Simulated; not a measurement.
# C3N (honeycomb, ordered): band gap by G0W0 on PBE

Wanted: the gap of C3N (honeycomb, ordered) with a many-body correction, and the time that it takes.

Calculated with an electronic-structure code; PBE, then G0W0 on it, plane waves, PAW.

In doubt: masses and optical values from hybrid runs of this build are listed as unsure (in some of the runs), which bears on the screening that GW takes from such a start.

### 1. The starting structure

The cell holds 8 atoms: 2 N and 6 C. Cell: a = 4.859 Å, b = 4.859 Å, c = 23.200 Å, α = 90.0°, β = 90.0°, γ = 120.0°. Vacuum lies along c.

As a file:

```
N C
1.0
     4.85944    0.00000    0.00000
    -2.42972    4.20840    0.00000
     0.00000    0.00000   23.20000
N C
2 6
Direct
  0.33333 0.66667 0.50000
  0.66667 0.33333 0.50000
  0.16665 0.33330 0.50000
  0.33330 0.16665 0.50000
  0.16665 0.83335 0.50000
  0.83335 0.16665 0.50000
  0.66670 0.83335 0.50000
  0.83335 0.66670 0.50000
```

The structure was relaxed with PBE. The runs that relaxed it are not among those shown. The Coulomb interaction is cut off across the vacuum.

### 2. Bands along the symmetry lines

Levels along a band path and on the mesh show where this functional puts the band edges.

This step: DFT, PBE, plane waves, PAW; PAW set soft_1.

Input file input.yaml:

```yaml
crystal:
  lattice:
    - [4.8594418736, 0.0, 0.0]
    - [-2.4297209368, 4.2084001108, 0.0]
    - [0.0, 0.0, 23.2]
  atoms:
    - { symbol: "N", position: [0.3333333333, 0.6666666667, 0.5] }
    - { symbol: "N", position: [0.6666666667, 0.3333333333, 0.5] }
    - { symbol: C, position: [0.1666506101, 0.3333012201, 0.5] }
    - { symbol: C, position: [0.3333012201, 0.1666506101, 0.5] }
    - { symbol: C, position: [0.1666506101, 0.8333493899, 0.5] }
    - { symbol: C, position: [0.8333493899, 0.1666506101, 0.5] }
    - { symbol: C, position: [0.6666987799, 0.8333493899, 0.5] }
    - { symbol: C, position: [0.8333493899, 0.6666987799, 0.5] }
  periodic: [true, true, false]
kpoints:
  mp_grid: { grid: [6, 6, 1] }
  band_path:
    path:
      - [0, 0, 0]
      - [0.5, 0, 0]
      - [0.3333333333333, 0.3333333333333, 0]
      - [0, 0, 0]
    npoints: 10
hamiltonian:
  xc: pbe
  pseudopotentials: { kind: paw, paw: { folder: soft_1 } }
scf:
  occupations: { method: fermi_dirac, width: 0.02 }
  n_extra_bands: 6
output:
  eigenvalues: true
  write_density: true
  write_potential: true
  elf: true
  volumetric_format: npy
```

On the command line:

```console
> dft run input.yaml --threads 4 --pin off --max-ram 17510MiB --backend cpu --events-out ev --progress --plain --runs-dir out
```

Numbers of over 12 decimals in the logs are rounded to 6 here.

The log of the run:

```text
scf.n_extra_bands = 6 over 17 filled bands (N_el = 34.0): the run solves 23 bands
Engine: dft, aarch64-unknown-linux-gnu
Pseudopotentials: kind: paw
Pseudopotential: N, paw, valence charge 5, recommended cutoff 420 eV (normal), soft_1/N.paw
Pseudopotential: C, paw, valence charge 4, recommended cutoff 420 eV (normal), soft_1/C.paw
Functional definition: PBE
  parameter kappa = 0.804
  parameter beta = 0.066725
  exchange = pbe_x(kappa = kappa, mu = beta*pi^2/3)
  correlation = pbe_c(beta = beta)
Crystal: 8 atoms, lattice volume = 474.451 Å³
Basis set: ecut = 420 eV, 9251 PW (Γ)
Bands: 23, of which v1, the nominal top of the filled ones, is band 17 counted from 1 (16 counted from 0)
Symmetry: 24 space group operations
Space group: P6/mmm (ITA 191), of the structure as read, at distance tolerance 7.8e-5 Å
k-points: 7 of 36
Non-local potential: N, projectors of the file, l = 0: 2, l = 1: 2, l = 2: 1
Non-local potential: C, projectors of the file, l = 0: 2, l = 1: 2, l = 2: 1
PAW form: soft (Blöchl's): semilocal exchange-correlation on the pseudo side does not see the compensation charge
PAW one-centre angular grid: N, 110 points (default); XC on 64 Gauss nodes
PAW one-centre angular grid: C, 110 points (default); XC on 64 Gauss nodes
Initial density: superposition of atomic densities (neutral atoms: chi_scale 0, normalization atom)
Initial wavefunctions: pseudopotential atomic-orbital guess
Functional: x = pbe(κ = 0.804, μ = 0.219515), c = pbe(β = 0.066725)
SCF iter   1: F=—  HF=-2275.496544 eV  |F-HF|=—  |Δ(HF+E_count)|=         —  Δρ=4.77e-2  dr2=8.90e0  ethr=3.10e-3  ⟨swp⟩=13.0  Hψ=1326  notcnv=0
preconditioner: auto → Resta (q_TF=auto, 1.758 Å⁻¹)  ε∞=1.4  [insulator: Δε(μ)=0.764 eV  Ē_g=14.972 eV  σ=0.020 eV  W_gap=1.00  n_scr=54 (ndim 8)  ℏωp=9.4 eV  f_vac=0.802  D(μ)=0.00/eV (n_scr^D=0)  ε∞_Penn≈1.4  vacuum switching on, ρ_ref=1.6e-2 e/Å³]
SCF iter   2: F=—  HF=-2272.151501 eV  |F-HF|=—  |Δ(HF+E_count)|=    3.35e0  Δρ=1.83e-2  dr2=1.05e0  ethr=3.10e-3  ⟨swp⟩=4.3  Hψ=478  notcnv=0  defer=8
SCF iter   3: F=—  HF=-2271.845050 eV  |F-HF|=—  |Δ(HF+E_count)|=   3.06e-1  Δρ=3.90e-3  dr2=4.64e-2  ethr=3.08e-3  ⟨swp⟩=4.1  Hψ=449  notcnv=0  defer=9
SCF iter   4: F=—  HF=-2271.840335 eV  |F-HF|=—  |Δ(HF+E_count)|=   4.72e-3  Δρ=2.20e-3  dr2=1.84e-2  ethr=1.36e-4  ⟨swp⟩=4.1  Hψ=451  notcnv=0  defer=10
SCF iter   5: F=—  HF=-2271.836843 eV  |F-HF|=—  |Δ(HF+E_count)|=   3.49e-3  Δρ=6.81e-4  dr2=1.36e-3  ethr=5.41e-5  ⟨swp⟩=3.0  Hψ=288  notcnv=0  defer=10
SCF iter   6: F=—  HF=-2271.836709 eV  |F-HF|=—  |Δ(HF+E_count)|=   1.34e-4  Δρ=1.44e-4  dr2=6.05e-5  ethr=4.01e-6  ⟨swp⟩=2.4  Hψ=303  notcnv=0  defer=10
SCF iter   7: F=—  HF=-2271.836658 eV  |F-HF|=—  |Δ(HF+E_count)|=   5.12e-5  Δρ=1.71e-5  dr2=7.47e-7  ethr=1.78e-7  ⟨swp⟩=3.1  Hψ=359  notcnv=0  defer=10
SCF iter   8: F=-2271.836658 eV  HF=-2271.836658 eV  |F-HF|=1.14e-8  |Δ(HF+E_count)|=   1.31e-7  Δρ=3.71e-6  dr2=2.52e-8  ethr=2.94e-10  ⟨swp⟩=18.1  Hψ=1311  notcnv=0
SCF 1 converged in 8 iterations: F = -2271.836658 eV  dr2 = 2.52e-8
  greatest PAW one-centre occupation: 0.779 electrons in one spin orbital (limit 2), on the N atom at site 1 (counted from 0), in its partial waves of l = 0
NSCF: frozen V_eff on 31 k-points
WARN: The output density's exchange-correlation potential varies sharply where the density is thin. Do not read a vacuum level from v_tot or v_xc, or from such a field of the output density. On a cell that repeats whose density bears no net charge and no dipole along the vacuum's axis use v_es (v_loc + v_h of the components); under efield.dipole_correction with no amplitude use v_es + v_field, which holds any externa [...]
SCF converged after 8 iterations
Free energy (F): -2271.836658 eV
Harris-Foulkes:  -2271.836658 eV  (|F-HF|=1.14e-8)
Internal energy: -2271.836655 eV  (E = F + TS)
E sigma→0 (E₀):  -2271.836656 eV
Entropy (-TS):   -0.000003 eV (-0.000 meV/atom)
Fermi energy:    -2.955883 eV
--- Per-component energies (eV) ---
  E_band       = -490.367562
  E_kinetic    = 796.810888
  E_local      = -27845.797476  (includes V_loc(G=0)·N_el)
  E_nonlocal   = 207.896662
  E_hartree    = 13467.284245
  E_xc         = -398.449080
  E_vxc        = -494.828139  (∫ρ·V_xc dr)
  E_paw        = -858.011963  (= ΣΔE_a)
  E_vpaw       = -89.022403  (= ΣTr[D̂ρ^β])
  E_aug_tail   = 0.001949  (compensation charges beyond the density's cutoff)
  E_ewald      = 12358.428120
  E_smearing   = -0.000003  (= −TS)
  E_closure    = 0.000000  (closes the sum)
  Σ components = -2271.836658   (vs F -2271.836658, Δ=0.00e0)
--- Band table (eV; the first three rows and the last of 7) ---
  k-point 0: bands = [... 13 lower, -8.8683, -6.9331, -6.9331, -4.5892, -2.7597, -2.7597, -1.3066 (-1.3066°), -0.2916 (-0.2952°), ... 2 higher]
  k-point 1: bands = [... 13 lower, -9.1391, -7.6472, -7.0423, -4.0219, -2.4768, -1.9889, -1.0033 (-1.0034°), -0.0190 (-0.0329°), ... 2 higher]
  k-point 2: bands = [... 13 lower, -9.9920, -8.2956, -7.2347, -3.4088, -1.8978, -0.2454 (-0.2456°), -0.1537 (-0.1536°), 0.6875 (0.6739°), ... 2 higher]
  k-point 6: bands = [... 13 lower, -10.9075, -9.9882, -5.2062, -5.2062, 0.7833, 0.7833, 1.6367 (1.6366°), 1.6367 (1.6366°), ... 2 higher]
  ° read free of the cell's end (the report's vacuum.weakly_bound_levels)
```

The job ended after 6.4 s (4 threads of Arm Neoverse V1, shared host; peak memory 0.73 GiB; 23 s of CPU time).

This step gave:

* filled bands: 17
* gap: 0.4004 eV
* valence top at: M
* conduction bottom at: Γ
* least direct gap: 1.491 eV
* cell height: 23.2 Å
* thickness between outer atoms: 0 Å
* ionisation potential (top face): 3.160 eV
* electron affinity (top face): 2.760 eV

Over mesh and path the gap is 0.400 eV, from k = (0.500, 0.000, 0.000) to k = Γ. The least direct gap found is 1.491 eV, at k = (0.250, 0.000, 0.000). The program's warnings for this run: xc potential rough in thin density.

Electronic bands along the path, in eV, zero at the top of the highest nominally filled band:

```tsv
point	band 14	band 15	band 16	band 17	band 18	band 19	band 20	band 21
Γ	-5.71	-3.77	-3.77	-1.43	0.40	0.40	1.85	2.87
halfway	-6.36	-4.89	-3.98	-0.52	0.97	2.02	2.49	3.43
M	-7.49	-5.30	-4.16	0.00	1.57	4.05	4.09	4.54
halfway	-7.73	-6.14	-3.24	-0.88	2.60	4.26	4.28	4.45
K	-7.75	-6.83	-2.05	-2.05	3.94	3.94	4.80	4.80
halfway	-6.47	-5.44	-3.60	-0.78	1.68	2.16	2.68	3.61
Γ	-5.71	-3.77	-3.77	-1.43	0.40	0.40	1.85	2.87
```

ELF in the ca plane at fractional y = 0.333, with atoms of N and C within 0.2 Å of it. It is the smooth field of the valence electrons, not physical close to the nuclei.

Values, 7 rows by 16 columns, each cell a mean:
```
0.00 0.00 0.00 0.00 0.00 0.00 0.05 0.40 0.52 0.15 0.01 0.00 0.00 0.00 0.00 0.00
0.00 0.00 0.00 0.00 0.00 0.00 0.07 0.60 0.65 0.25 0.00 0.00 0.00 0.00 0.00 0.00
0.00 0.00 0.00 0.00 0.00 0.00 0.11 0.67 0.57 0.34 0.00 0.00 0.00 0.00 0.00 0.00
0.00 0.00 0.00 0.00 0.00 0.00 0.04 0.40 0.55 0.13 0.00 0.00 0.00 0.00 0.00 0.00
0.00 0.00 0.00 0.00 0.00 0.00 0.09 0.58 0.70 0.25 0.01 0.00 0.00 0.00 0.00 0.00
0.00 0.00 0.00 0.00 0.00 0.00 0.16 0.59 0.46 0.38 0.02 0.00 0.00 0.00 0.00 0.00
0.00 0.00 0.00 0.00 0.00 0.00 0.13 0.64 0.70 0.32 0.02 0.00 0.00 0.00 0.00 0.00
```
Columns run along c (16.0 Å, from fractional 0.16 to 0.84 of the cell), rows up along a (4.9 Å). Atoms in or near the plane, at fractional coordinates: N at (0.50, 0.67), C at (0.50, 0.17).

Valence density in the ca plane at fractional y = 0.333, with atoms of N and C within 0.2 Å of it. It is the smooth field of the valence electrons, not physical close to the nuclei.

Ten steps, logarithmic in the rise over the least value, from '0' (0.0 e/Å³) to '9' (3.4 e/Å³), each cell a mean:
```
00000000000000000012467652100000000000000000
00000000000000000012467652100000000000000000
00000000000000000013578863100000000000000000
00000000000000000013799974100000000000000000
00000000000000000013799974100000000000000000
00000000000000000013689863100000000000000000
00000000000000000012467652100000000000000000
00000000000000000012467652100000000000000000
00000000000000000013577753100000000000000000
00000000000000000013678863100000000000000000
00000000000000000013688864100000000000000000
00000000000000000013688863100000000000000000
00000000000000000013577753100000000000000000
```
Columns run along c (16.0 Å, from fractional 0.16 to 0.84 of the cell), rows up along a (4.9 Å). Atoms in or near the plane, at fractional coordinates: N at (0.50, 0.67), C at (0.50, 0.17).

### 3. The quasiparticle correction

G0W0 replaces the xc potential by a self-energy built once from the orbitals of the start. Levels are corrected in the window of bands that the input names, at points of the mesh.

This step: G0W0 on PBE, plane waves, PAW; PAW set soft_1.

input.yaml, the sections that differ from step 2:

```yaml
kpoints:
  mp_grid: { grid: [3, 3, 1] }
scf:
  occupations: { method: fixed }
  convergence: { dr2_threshold: 1.0e-10 }
gw:
  n_empty_bands: 325
  ecut_chi: 45.0
  qp_bands: [v2, c2]
  qp_kpoints: band_edges
  screening: { model: contour_deformation }
# crystal, hamiltonian: as in step 2
# output: removed
```

The log of the run:

```text
[...]
Crystal: 8 atoms, lattice volume = 474.451 Å³
Basis set: ecut = 420 eV, 9251 PW (Γ)
Bands: 25, of which v1, the nominal top of the filled ones, is band 17 counted from 1 (16 counted from 0)
Symmetry: 24 space group operations
[...]
k-points: 3 of 9
[...]
SCF iter   1: F=—  HF=-2275.371966 eV  |F-HF|=—  |Δ(HF+E_count)|=         —  Δρ=4.82e-2  dr2=9.01e0  ethr=3.10e-3  ⟨swp⟩=6.3  Hψ=434  notcnv=0  defer=18
[...]
SCF iter  10: F=-2271.676540 eV  HF=-2271.676540 eV  |F-HF|=5.46e-12  |Δ(HF+E_count)|=  1.90e-10  Δρ=6.15e-8  dr2=1.41e-11  ethr=1.00e-12  ⟨swp⟩=24.7  Hψ=749  notcnv=0
SCF 1 converged in 10 iterations: F = -2271.676540 eV  dr2 = 1.41e-11
[...]
NSCF: frozen V_eff on 3 k-points
G₀W₀ screening: q 1/3
[... further progress lines ...]
[...]
SCF converged after 10 iterations
Free energy (F): -2271.676540 eV
[...]
Internal energy: -2271.676540 eV  (E = F + TS)
E sigma→0 (E₀):  -2271.676540 eV
Fermi energy:    -3.374743 eV
[...]
--- Band table (eV) ---
  k-point 0: bands = [... 13 lower, -8.8035, -6.9424, -6.9424, -4.5435, -2.7646, -2.7646, -1.2990 (-1.2990°), -0.2761 (-0.2800°), ... 4 higher]
  k-point 1: bands = [... 13 lower, -9.9796, -8.2732, -7.2432, -3.3747, -1.9047, -0.2443 (-0.2445°), -0.1449 (-0.1449°), 0.6804 (0.6671°), ... 4 higher]
  k-point 2: bands = [... 13 lower, -10.8720, -9.9970, -5.1926, -5.1926, 0.8006, 0.8006, 1.6354 (1.6352°), 1.6372 (1.6370°), ... 4 higher]
  ° read free of the cell's end (the report's vacuum.weakly_bound_levels)
--- G₀W₀: contour deformation, 7 samples at zero and on the imaginary axis and 1 off it, 9 q-points, 325 empty bands' worth ---
  eigenvalues of the whole cell's RPA ε∞ on this k-mesh (on a slab, of 1 + 4πα/V) = 1.0842, 7.9747, 7.9747; static W/v taken at q = 0 is 0.396339
  bands read: the sum over 342 bands ends inside a degenerate multiplet in 1 slot, whose members it reads at an even weight; the widest, k=0: bands 342 to 343 (counted from 1) at 1/2 each
  gw.qp_kpoints: band_edges: 3 of 3 stored k-points solved, in 1 pass; an edge of the gap read off the rows below is read off those points alone
  `?` marks the rows in doubt; gw_qp.tsv's column doubts and the gw_qp event give each row's grounds
    ik  band        ε_KS         Σx   Σc(E_QP)       V_xc       Z   E_QP_lin       E_QP  E_QP is
     0    16     -6.9424   -17.4146     2.9483   -14.6218  0.6795    -6.7815    -6.7869  root
     0    17     -4.5435   -19.3798     3.1578   -16.3364  0.6006    -4.4287    -4.4292  root
     0    18     -2.7646    -9.6554    -3.3875   -13.9133  0.6675    -1.8336    -1.8942  root
     0    19     -2.7646    -9.6554    -3.3875   -13.9133  0.6675    -1.8336    -1.8942  root
     1    16     -7.2432   -17.3268     3.0351   -14.3506  0.6258    -7.1846    -7.1842  root
     1    17     -3.3747   -18.2155     2.0887   -16.5030  0.6504    -3.0077    -2.9985  root
     1    18     -1.9047   -10.1033    -3.7031   -14.8075  0.6574    -0.8171    -0.9036  root
     1    19     -0.2443    -1.8086    -2.6081    -4.4827  0.7437    -0.1782    -0.1784  root
     2    16     -5.1926   -17.7312     2.4115   -15.5991  0.6398    -4.9183    -4.9131  root
     2    17     -5.1926   -17.7312     2.4115   -15.5991  0.6398    -4.9183    -4.9131  root
     2    18      0.8006   -10.9980    -4.3300   -16.4022  0.6194     1.9946     1.8748  root ?
     2    19      0.8006   -10.9980    -4.3300   -16.4022  0.6194     1.9946     1.8748  root ?
```

It took 29 s on 4 threads; peak memory 1.7 GiB; 1.8 min of CPU time.

This step gave:

```
bands summed                                    : 342
plane waves in the screening matrix             : 343
q-points in the mesh                            : 9
G0W0 gap over the corrected points              : 1.104 eV
k of the valence top                            : 0, 0.3333, 0
k of the conduction bottom                      : 0, 0, 0
starting gap on the mesh                        : 0.6102 eV
Z at the valence top                            : 0.6504
Z at the conduction bottom                      : 0.6675
least direct G0W0 gap over the corrected points : 2.095 eV
```

Over all 3 irreducible mesh points the G0W0 gap is 1.104 eV, from k = (0.000, 0.333, 0.000) to k = Γ. The PBE gap of this run on the mesh is 0.610 eV. The two states that bound the G0W0 gap lie that far apart at the start, so the correction of the gap is 1.104 − 0.610 = +0.494 eV. The start of this run differs from the step before in mesh (6×6×1 and 3×3×1). The program marks 2 of the 12 corrected levels as in doubt (energies apart), neither edge state among them.

Labels follow the order of the start: v1 is the top filled band, c1 the lowest empty one; levels that stay degenerate share a row, the window can cut a multiplet, doubted levels are not marked in this list, bands outside the window were not corrected, and the list may be a part of the corrected levels. Levels before and after the correction, in eV, zero at the valence-band top of each column:

```tsv
	conduction bottom	valence top
Kohn-Sham	0.61	0.00
G0W0	1.10	0.00
```

```tsv
	level	occupation	energy (eV)
Kohn-Sham	Γ v2	2	-3.568
Kohn-Sham	Γ v1	2	-1.169
Kohn-Sham	Γ c1-c2	0	0.610
Kohn-Sham	(0 0.333 0) v2	2	-3.868
Kohn-Sham	(0 0.333 0) v1	2	0.000
Kohn-Sham	(0 0.333 0) c1	0	1.470
Kohn-Sham	(0 0.333 0) c2	0	3.130
G0W0	Γ v2	2	-3.788
G0W0	Γ v1	2	-1.431
G0W0	Γ c1-c2	0	1.104
G0W0	(0 0.333 0) v2	2	-4.186
G0W0	(0 0.333 0) v1	2	0.000
G0W0	(0 0.333 0) c1	0	2.095
G0W0	(0 0.333 0) c2	0	2.820
```

The parts of the quasiparticle energy for the two states that bound the G0W0 gap, in eV on the run's own scale (QP = start + Σx + Σc − Vxc, with Σc at the quasiparticle energy):

```tsv
edge	k	band	start	Σx	Σc	Vxc	Z	QP
valence top	(0.000, 0.333, 0.000)	17	−3.375	−18.215	2.089	−16.503	0.650	−2.998
conduction bottom	Γ	18	−2.765	−9.655	−3.388	−13.913	0.667	−1.894
```

### 4. The runs together

Each gap is the least one over the points named; times are wall times on shared hosts, not benchmarks. A G0W0 time includes the run's own self-consistent start. Rows marked * are further runs, not shown as steps, whose inputs differ from the G0W0 step on the same start in the columns given; solver thresholds can differ too. Rows marked ? have an edge level that the program doubts. Symmetry makes (0.500, 0.000, 0.000) and (0.000, -0.500, 0.000) one point.

```tsv
level	mesh	files, cutoff	bands summed, screening	points	gap (eV)	valence top	conduction bottom	least direct gap (eV)	time
PBE	6×6×1	soft_1 PAW, 420 eV	-	mesh and path	0.400	(0.500, 0.000, 0.000)	Γ	1.491	6.4 s
G0W0@PBE*?	3×3×1	soft_1 PAW, 420 eV	70, 13.5 eV	all 3 irreducible mesh points	1.251	(0.000, 0.333, 0.000)	Γ	2.270	5.1 s
G0W0@PBE*?	3×3×1	soft_1 PAW, 420 eV	168, 27 eV	all 3 irreducible mesh points	1.161	(0.000, 0.333, 0.000)	Γ	2.160	10 s
G0W0@PBE	3×3×1	soft_1 PAW, 420 eV	342, 45 eV	all 3 irreducible mesh points	1.104	(0.000, 0.333, 0.000)	Γ	2.095	29 s
G0W0@PBE*	3×3×1	soft_1 PAW, 420 eV	614, 67.5 eV	all 3 irreducible mesh points	1.116	(0.000, 0.333, 0.000)	Γ	2.084	79 s
G0W0@PBE*?	6×6×1	soft_1 PAW, 420 eV	168, 27 eV	all 7 irreducible mesh points	1.100	(0.000, -0.500, 0.000)	Γ	2.345	39 s
```

### 5. Results

| Quantity | Value |
| --- | --- |
| PBE gap over mesh and path | 0.400 eV, from k = (0.500, 0.000, 0.000) to k = Γ |
| G0W0@PBE gap over all 3 irreducible mesh points | 1.104 eV, from k = (0.000, 0.333, 0.000) to k = Γ |
| GW settings | 3×3×1 mesh, 325 empty bands, screening to 45 eV, PAW set soft_1 files |
| known limits | finite bands, screening cutoff and k mesh; no spin-orbit coupling in G0W0; screening cutoff under 40 eV in some runs |

What this shows: Over all 3 irreducible mesh points the G0W0 gap is 1.104 eV, from k = (0.000, 0.333, 0.000) to k = Γ. The PBE gap of this run on the mesh is 0.610 eV. The two states that bound the G0W0 gap lie that far apart at the start, so the correction of the gap is 1.104 − 0.610 = +0.494 eV. The valence state moves by −2.998 − (−3.375) = +0.377 eV and the conduction state by −1.894 − (−2.765) = +0.871 eV, on the run's own scale; how far single levels stand from their limit in bands is not shown. Over mesh and path, PBE puts the valence top at k = (0.500, 0.000, 0.000), where no G0W0 correction was computed. The G0W0 gap over the whole zone is therefore not known from this run; at its settings it can only be equal to or under the 1.104 eV found, and no correction is carried over from another point. For the start itself the gap is 0.400 eV over mesh and path and 0.610 eV on the mesh of the G0W0 run, in runs that differ in mesh (6×6×1 and 3×3×1). From 70 bands and 13.5 eV to 614 bands and 67.5 eV the gap moves by 1.116 − 1.251 = −0.135 eV (rung by rung 1.251, 1.161, 1.104, 1.116 eV); bands and screening cutoff rise together, so their parts are not told apart. An edge row is in doubt in the run with 168 bands, so no limit is drawn and it is not known. With the 6×6×1 mesh in place of the 3×3×1 mesh and all else as in the G0W0@PBE row with 168 bands, the gap differs by 1.100 − 1.161 = −0.061 eV, and that of the start by 0.400 − 0.610 = −0.210 eV; an edge lies at another k point, so this need not be the shift of one pair of states. The program doubts an edge level of G0W0@PBE with 168 bands (6×6×1, soft_1 PAW). The program doubts an edge level of G0W0@PBE with 168 bands (3×3×1, soft_1 PAW). G0W0 on other starts in this series, not shown as steps and not all at these settings: 1.865 eV on HSE06 (3×3×1, soft_1 PAW, 168 bands, 27 eV). For the G0W0 step: the program marks 2 of the 12 corrected levels as in doubt (energies apart), neither edge state among them. The G0W0 runs are scalar-relativistic. G0W0 is shown with one set of atomic data (soft_1 PAW), so the error from the files is not known here. A screening cutoff under 40 eV is crude: G0W0@PBE with 70 bands at 13.5 eV and G0W0@PBE with 168 bands at 27 eV.

[Paths, hosts, dates, memory and timing lines, banners, echoed tables and standing remarks are left out of the program output.]

[Logs are printed without paths, hosts, clocks, repeated set-up lines and the standing remarks that a program may print on its own settings, such as how far it seeks lower states.]

[Runs of the session that timed out or met a known fault of the program may be left out.]

[Cells called generated may have been cut or substituted from an entry of the Crystallography Open Database or the Materials Project.]

[Hosts, paths, dates, database ids (printed as entryN), source tags and the programs' standing remarks are cut or masked in the printed files.]
